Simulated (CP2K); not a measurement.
# NEXAFS of fluorobenzene from linear-response TDDFT, part 2 of 3

Aim: the absorption lines of gas-phase fluorobenzene (C K edge), atom by atom, and how they depend on functional, basis and the core-level correction.

CP2K 2026.2; core excitations of fluorobenzene by linear-response TDDFT with core-valence separation.

So far. Step 2 (Relaxing the start structure): The optimisation converged. Bond lengths (Å): F1–C2 1.370, C2–C3 1.391, C2–C7 1.392, C3–C4 1.399, C4–C5 1.399, C5–C6 1.398, C6–C7 1.399, C–H 1.089.

**4. GW2X correction, C K edge**

Level of this step: core excitations by linear-response TDDFT with core-valence separation, all-electron GAPW, PBEh(45%), GW2X correction of the core level (CP2K).

Changed: GW2X switched on. The orbitals of the earlier run with this functional and basis are copied in, so most of the SCF is skipped.

Contents of run.inp:

```
&GLOBAL
  PROJECT mol
  RUN_TYPE ENERGY
  PRINT_LEVEL LOW
  PREFERRED_DIAG_LIBRARY SCALAPACK
&END GLOBAL
&FORCE_EVAL
  &DFT
    BASIS_SET_FILE_NAME EMSL_BASIS_SETS
    POTENTIAL_FILE_NAME POTENTIAL
    AUTO_BASIS RI_XAS MEDIUM
    CHARGE 0
    &MGRID
      CUTOFF 300
      REL_CUTOFF 50
      NGRIDS 5
    &END MGRID
    &QS
      METHOD GAPW
    &END QS
    &POISSON
      PERIODIC NONE
      PSOLVER WAVELET
    &END POISSON
    &SCF
      SCF_GUESS RESTART
      EPS_SCF 1.0E-07
      MAX_SCF 60
    &END SCF
    &XC
      &XC_FUNCTIONAL
        &HYB_GGA_XC_PBEH
          _BETA 0.45
        &END HYB_GGA_XC_PBEH
      &END XC_FUNCTIONAL
      &HF
        FRACTION 0.45
        &MEMORY
          MAX_MEMORY 6000
        &END MEMORY
      &END HF
    &END XC
    &XAS_TDP
      &DONOR_STATES
        DEFINE_EXCITED BY_INDEX
        ATOM_LIST 2 3 4 5
        STATE_TYPES 1s 1s 1s 1s
        N_SEARCH 7
        LOCALIZE
      &END DONOR_STATES
      TAMM_DANCOFF T
      N_EXCITED 30
      GRID C 150 200
      &KERNEL
        RI_REGION 3
        &XC_FUNCTIONAL
          &HYB_GGA_XC_PBEH
            _BETA 0.45
          &END HYB_GGA_XC_PBEH
        &END XC_FUNCTIONAL
        &EXACT_EXCHANGE
          FRACTION 0.45
        &END EXACT_EXCHANGE
      &END KERNEL
      &GW2X
      &END GW2X
    &END XAS_TDP
    &LOCALIZE
    &END LOCALIZE
  &END DFT
  &SUBSYS
    &CELL
      ABC 13 13 13
      PERIODIC NONE
    &END CELL
    &TOPOLOGY
      &CENTER_COORDINATES
      &END CENTER_COORDINATES
    &END TOPOLOGY
    &COORD
      F     2.483114    1.092671    0.128911
      C     1.230690    0.540119    0.062789
      C     0.128260    1.388549    0.041027
      C    -1.147284    0.818780   -0.026161
      C    -1.300735   -0.570862   -0.070467
      C    -0.173130   -1.397625   -0.043783
      C     1.111074   -0.846086    0.023581
      H     0.275864    2.466584    0.078313
      H    -2.023766    1.466307   -0.041437
      H    -2.297058   -1.007716   -0.125411
      H    -0.290104   -2.480899   -0.073963
      H     2.003075   -1.469823    0.046602
    &END COORD
    &KIND F
      BASIS_SET aug-cc-pVDZ
      POTENTIAL ALL
    &END KIND
    &KIND C
      BASIS_SET aug-cc-pVDZ
      POTENTIAL ALL
    &END KIND
    &KIND H
      BASIS_SET aug-cc-pVDZ
      POTENTIAL ALL
    &END KIND
  &END SUBSYS
&END FORCE_EVAL
```

The run is started by

```console
$ OMP_NUM_THREADS=4 cp2k.psmp -i run.inp -o run.out
```

Numbers of over 12 decimals in the logs are rounded to 6 here.

What it wrote:

```text
 [... SCF ...]
 Total energy:                                              -331.176418
 [...]
  # Start of calculations for donor state of type 1s for atom   3 of kind C
    The following localized MO(s) have been associated with the donor state(s)
    based on the overlap with the components of a minimal STO basis:
                                             Spin   MO index     overlap(sum)
                                                1          6          0.97989
    The next best overlap for spin 1 is 0.00000 for MO with index    1
    Mulliken population analysis retricted to the associated MO(s) yields:
                                                  Spin  MO index     charge
                                                     1         6      0.978
    - GW2X correction for donor MO with spin  1 and MO index    6:
                             iteration                convergence (eV)
                                     1                       11.137119
                                     2                        2.145783
                                     3                        0.030403
                                     4                        0.000005
      Final GW2X shift for this donor MO (eV):   5.791589
    Calculations done:
    First singlet XAS excitation energy (eV):                287.343474
    Ionization potentials for XPS (GW2X):                    292.203831
  # Start of calculations for donor state of type 1s for atom   4 of kind C
    The following localized MO(s) have been associated with the donor state(s)
    based on the overlap with the components of a minimal STO basis:
                                             Spin   MO index     overlap(sum)
                                                1          4          0.97879
    The next best overlap for spin 1 is 0.00000 for MO with index    1
    Mulliken population analysis retricted to the associated MO(s) yields:
                                                  Spin  MO index     charge
                                                     1         4      0.977
    - GW2X correction for donor MO with spin  1 and MO index    4:
                             iteration                convergence (eV)
[...]
Final GW2X shift for this donor MO (eV):   5.779250
    Calculations done:
    First singlet XAS excitation energy (eV):                287.215974
    Ionization potentials for XPS (GW2X):                    292.278868
  # Computing the RI 3-center Exchange integrals for batch    2(/   2) of 2 atoms of kind: C
  # Start of calculations for donor state of type 1s for atom   2 of kind C
    The following localized MO(s) have been associated with the donor state(s)
    based on the overlap with the components of a minimal STO basis:
                                             Spin   MO index     overlap(sum)
                                                1          2          0.98532
    The next best overlap for spin 1 is 0.00000 for MO with index    1
    Mulliken population analysis retricted to the associated MO(s) yields:
                                                  Spin  MO index     charge
                                                     1         2      0.985
    - GW2X correction for donor MO with spin  1 and MO index    2:
                             iteration                convergence (eV)
[...]
Final GW2X shift for this donor MO (eV):   5.802431
    Calculations done:
    First singlet XAS excitation energy (eV):                289.395157
    Ionization potentials for XPS (GW2X):                    294.351085
  # Start of calculations for donor state of type 1s for atom   5 of kind C
    The following localized MO(s) have been associated with the donor state(s)
    based on the overlap with the components of a minimal STO basis:
                                             Spin   MO index     overlap(sum)
                                                1          7          0.97727
    The next best overlap for spin 1 is 0.00000 for MO with index    1
    Mulliken population analysis retricted to the associated MO(s) yields:
                                                  Spin  MO index     charge
                                                     1         7      0.976
    - GW2X correction for donor MO with spin  1 and MO index    7:
                             iteration                convergence (eV)
[...]
3                        0.030692
                                     4                        0.000006
      Final GW2X shift for this donor MO (eV):   5.803734
    Calculations done:
    First singlet XAS excitation energy (eV):                287.373437
    Ionization potentials for XPS (GW2X):                    292.100218
  !===========================================================================!
  !     End of TDDFPT driven X-rays absorption spectroscopy calculations      !
  !===========================================================================!
 ENERGY| Total FORCE_EVAL ( QS ) energy [hartree]           -329.575380
```

Run time: 29 s. Hardware: 4 threads of Arm Neoverse V1, shared host; peak memory 2.5 GiB.

The closing ENERGY line (-329.575 Ha) differs from the SCF total energy (-331.176 Ha); it is printed after the GW2X step and isn't used here.

Against PBEh(45%) in aug-cc-pVDZ, the leading lines move by +5.80 eV (C2, to 289.39), +5.79 eV (C3, to 287.34), +5.78 eV (C4, to 287.22) and +5.80 eV (C5, to 287.37).

| atom | GW2X shift (eV) | core ionisation energy (eV) | leading line (eV) | term value (eV) |
| --- | --- | --- | --- | --- |
| C2 | 5.80 | 294.35 | 289.39 | 4.96 |
| C3 | 5.79 | 292.20 | 287.34 | 4.86 |
| C4 | 5.78 | 292.28 | 287.22 | 5.06 |
| C5 | 5.80 | 292.10 | 287.37 | 4.73 |

**5. Another functional, C K edge**

Changed: functional from PBEh(45%) to PBE0.

Contents of run.inp:

```
&GLOBAL
  PROJECT mol
  RUN_TYPE ENERGY
  PRINT_LEVEL LOW
  PREFERRED_DIAG_LIBRARY SCALAPACK
&END GLOBAL
&FORCE_EVAL
  &DFT
    BASIS_SET_FILE_NAME EMSL_BASIS_SETS
    POTENTIAL_FILE_NAME POTENTIAL
    AUTO_BASIS RI_XAS MEDIUM
    CHARGE 0
    &MGRID
      CUTOFF 300
      REL_CUTOFF 50
      NGRIDS 5
    &END MGRID
    &QS
      METHOD GAPW
    &END QS
    &POISSON
      PERIODIC NONE
      PSOLVER WAVELET
    &END POISSON
    &SCF
      SCF_GUESS ATOMIC
      EPS_SCF 1.0E-07
      MAX_SCF 60
    &END SCF
    &XC
      &XC_FUNCTIONAL
        &HYB_GGA_XC_PBEH
        &END HYB_GGA_XC_PBEH
      &END XC_FUNCTIONAL
      &HF
        FRACTION 0.25
        &MEMORY
          MAX_MEMORY 6000
        &END MEMORY
      &END HF
    &END XC
    &XAS_TDP
      &DONOR_STATES
        DEFINE_EXCITED BY_INDEX
        ATOM_LIST 2 3 4 5
        STATE_TYPES 1s 1s 1s 1s
        N_SEARCH 7
        LOCALIZE
      &END DONOR_STATES
      TAMM_DANCOFF T
      N_EXCITED 30
      GRID C 150 200
      &KERNEL
        RI_REGION 3
        &XC_FUNCTIONAL
          &HYB_GGA_XC_PBEH
          &END HYB_GGA_XC_PBEH
        &END XC_FUNCTIONAL
        &EXACT_EXCHANGE
          FRACTION 0.25
        &END EXACT_EXCHANGE
      &END KERNEL
    &END XAS_TDP
    &LOCALIZE
    &END LOCALIZE
  &END DFT
  &SUBSYS
    &CELL
      ABC 13 13 13
      PERIODIC NONE
    &END CELL
    &TOPOLOGY
      &CENTER_COORDINATES
      &END CENTER_COORDINATES
    &END TOPOLOGY
    &COORD
      F     2.483114    1.092671    0.128911
      C     1.230690    0.540119    0.062789
      C     0.128260    1.388549    0.041027
      C    -1.147284    0.818780   -0.026161
      C    -1.300735   -0.570862   -0.070467
      C    -0.173130   -1.397625   -0.043783
      C     1.111074   -0.846086    0.023581
      H     0.275864    2.466584    0.078313
      H    -2.023766    1.466307   -0.041437
      H    -2.297058   -1.007716   -0.125411
      H    -0.290104   -2.480899   -0.073963
      H     2.003075   -1.469823    0.046602
    &END COORD
    &KIND F
      BASIS_SET aug-cc-pVDZ
      POTENTIAL ALL
    &END KIND
    &KIND C
      BASIS_SET aug-cc-pVDZ
      POTENTIAL ALL
    &END KIND
    &KIND H
      BASIS_SET aug-cc-pVDZ
      POTENTIAL ALL
    &END KIND
  &END SUBSYS
&END FORCE_EVAL
```

What it wrote:

```text
 [... SCF ...]
 Total energy:                                              -331.153270
 [...]
  # Start of calculations for donor state of type 1s for atom   3 of kind C
    The following localized MO(s) have been associated with the donor state(s)
    based on the overlap with the components of a minimal STO basis:
                                             Spin   MO index     overlap(sum)
                                                1          6          0.97572
[...]
Mulliken population analysis retricted to the associated MO(s) yields:
                                                  Spin  MO index     charge
                                                     1         7      0.970
    Calculations done:
    First singlet XAS excitation energy (eV):                275.957499
  !===========================================================================!
  !     End of TDDFPT driven X-rays absorption spectroscopy calculations      !
  !===========================================================================!
 ENERGY| Total FORCE_EVAL ( QS ) energy [hartree]           -331.153270
```

Elapsed: 64 s, on 4 threads; peak memory 2.4 GiB; 3.2 min of CPU time.

Against PBEh(45%) in aug-cc-pVDZ, the leading lines move by -5.50 eV (C2, to 278.09), -5.67 eV (C3, to 275.88), -5.58 eV (C4, to 275.86) and -5.61 eV (C5, to 275.96); the strength of C2's goes from 0.0607 to 0.0468. The next line of C2 over the strength cut lies 2.04 eV higher, against 2.56.

**6. Another basis, C K edge**

Changed: basis from aug-cc-pVDZ to 6-311G**.

Contents of run.inp:

```
&GLOBAL
  PROJECT mol
  RUN_TYPE ENERGY
  PRINT_LEVEL LOW
  PREFERRED_DIAG_LIBRARY SCALAPACK
&END GLOBAL
&FORCE_EVAL
  &DFT
    BASIS_SET_FILE_NAME EMSL_BASIS_SETS
    POTENTIAL_FILE_NAME POTENTIAL
    AUTO_BASIS RI_XAS MEDIUM
    CHARGE 0
    &MGRID
      CUTOFF 300
      REL_CUTOFF 50
      NGRIDS 5
    &END MGRID
    &QS
      METHOD GAPW
    &END QS
    &POISSON
      PERIODIC NONE
      PSOLVER WAVELET
    &END POISSON
    &SCF
      SCF_GUESS ATOMIC
      EPS_SCF 1.0E-07
      MAX_SCF 60
    &END SCF
    &XC
      &XC_FUNCTIONAL
        &HYB_GGA_XC_PBEH
          _BETA 0.45
        &END HYB_GGA_XC_PBEH
      &END XC_FUNCTIONAL
      &HF
        FRACTION 0.45
        &MEMORY
          MAX_MEMORY 6000
        &END MEMORY
      &END HF
    &END XC
    &XAS_TDP
      &DONOR_STATES
        DEFINE_EXCITED BY_INDEX
        ATOM_LIST 2 3 4 5
        STATE_TYPES 1s 1s 1s 1s
        N_SEARCH 7
        LOCALIZE
      &END DONOR_STATES
      TAMM_DANCOFF T
      N_EXCITED 30
      GRID C 150 200
      &KERNEL
        RI_REGION 3
        &XC_FUNCTIONAL
          &HYB_GGA_XC_PBEH
            _BETA 0.45
          &END HYB_GGA_XC_PBEH
        &END XC_FUNCTIONAL
        &EXACT_EXCHANGE
          FRACTION 0.45
        &END EXACT_EXCHANGE
      &END KERNEL
    &END XAS_TDP
    &LOCALIZE
    &END LOCALIZE
  &END DFT
  &SUBSYS
    &CELL
      ABC 13 13 13
      PERIODIC NONE
    &END CELL
    &TOPOLOGY
      &CENTER_COORDINATES
      &END CENTER_COORDINATES
    &END TOPOLOGY
    &COORD
      F     2.483114    1.092671    0.128911
      C     1.230690    0.540119    0.062789
      C     0.128260    1.388549    0.041027
      C    -1.147284    0.818780   -0.026161
      C    -1.300735   -0.570862   -0.070467
      C    -0.173130   -1.397625   -0.043783
      C     1.111074   -0.846086    0.023581
      H     0.275864    2.466584    0.078313
      H    -2.023766    1.466307   -0.041437
      H    -2.297058   -1.007716   -0.125411
      H    -0.290104   -2.480899   -0.073963
      H     2.003075   -1.469823    0.046602
    &END COORD
    &KIND F
      BASIS_SET 6-311G**
      POTENTIAL ALL
    &END KIND
    &KIND C
      BASIS_SET 6-311G**
      POTENTIAL ALL
    &END KIND
    &KIND H
      BASIS_SET 6-311G**
      POTENTIAL ALL
    &END KIND
  &END SUBSYS
&END FORCE_EVAL
```

What it wrote:

```text
 [... SCF ...]
 Total energy:                                              -331.212243
 [...]
  # Start of calculations for donor state of type 1s for atom   3 of kind C
    The following localized MO(s) have been associated with the donor state(s)
    based on the overlap with the components of a minimal STO basis:
                                             Spin   MO index     overlap(sum)
                                                1          6          0.99913
[...]
Mulliken population analysis retricted to the associated MO(s) yields:
                                                  Spin  MO index     charge
                                                     1         7      1.000
    Calculations done:
    First singlet XAS excitation energy (eV):                281.332491
  !===========================================================================!
  !     End of TDDFPT driven X-rays absorption spectroscopy calculations      !
  !===========================================================================!
 ENERGY| Total FORCE_EVAL ( QS ) energy [hartree]           -331.212243
```

Elapsed: 40 s, on 4 threads; peak memory 1.6 GiB; 96 s of CPU time.

Against PBEh(45%) in aug-cc-pVDZ, the leading lines move by -0.25 eV (C2, to 283.34), -0.24 eV (C3, to 281.31), -0.26 eV (C4, to 281.18) and -0.24 eV (C5, to 281.33); the strength of C2's goes from 0.0607 to 0.0633. The next line of C2 over the strength cut lies 2.77 eV higher, against 2.56.

| atom | energy (eV) | states | strength, one atom |
| --- | --- | --- | --- |
| C2 (bonded to 2 C and F) | 283.34 | 1 | 0.0633 |
|  | 286.11 | 1 | 0.0529 |
|  | 288.58 | 1 | 0.0063 |
|  | 289.91 | 1 | 0.0115 |
| C3 (bonded to 2 C and H), 2 alike | 281.31 | 1 | 0.0510 |
|  | 284.77 | 1 | 0.0200 |
|  | 286.54 | 1 | 0.0057 |
|  | 287.88 | 2 | 0.0182 |
| C4 (bonded to 2 C and H), 2 alike | 281.18 | 1 | 0.0552 |
|  | 284.76 | 1 | 0.0198 |
|  | 286.81 | 1 | 0.0039 |
|  | 287.20 | 1 | 0.0018 |
| C5 (bonded to 2 C and H) | 281.33 | 1 | 0.0537 |
|  | 284.59 | 1 | 0.0196 |
|  | 286.63 | 1 | 0.0049 |
|  | 287.78 | 1 | 0.0078 |

(Continued in part 3 of 3.)

[Banner, clock and machine lines of the logs are left out without a mark of their own.]

[Logs are printed without paths, hosts, clocks, repeated set-up lines and the standing remarks that a program may print on its own settings, such as how far it seeks lower states.]

[Hosts, paths, dates, database ids (printed as entryN), source tags and the programs' standing remarks are cut or masked in the printed files.]
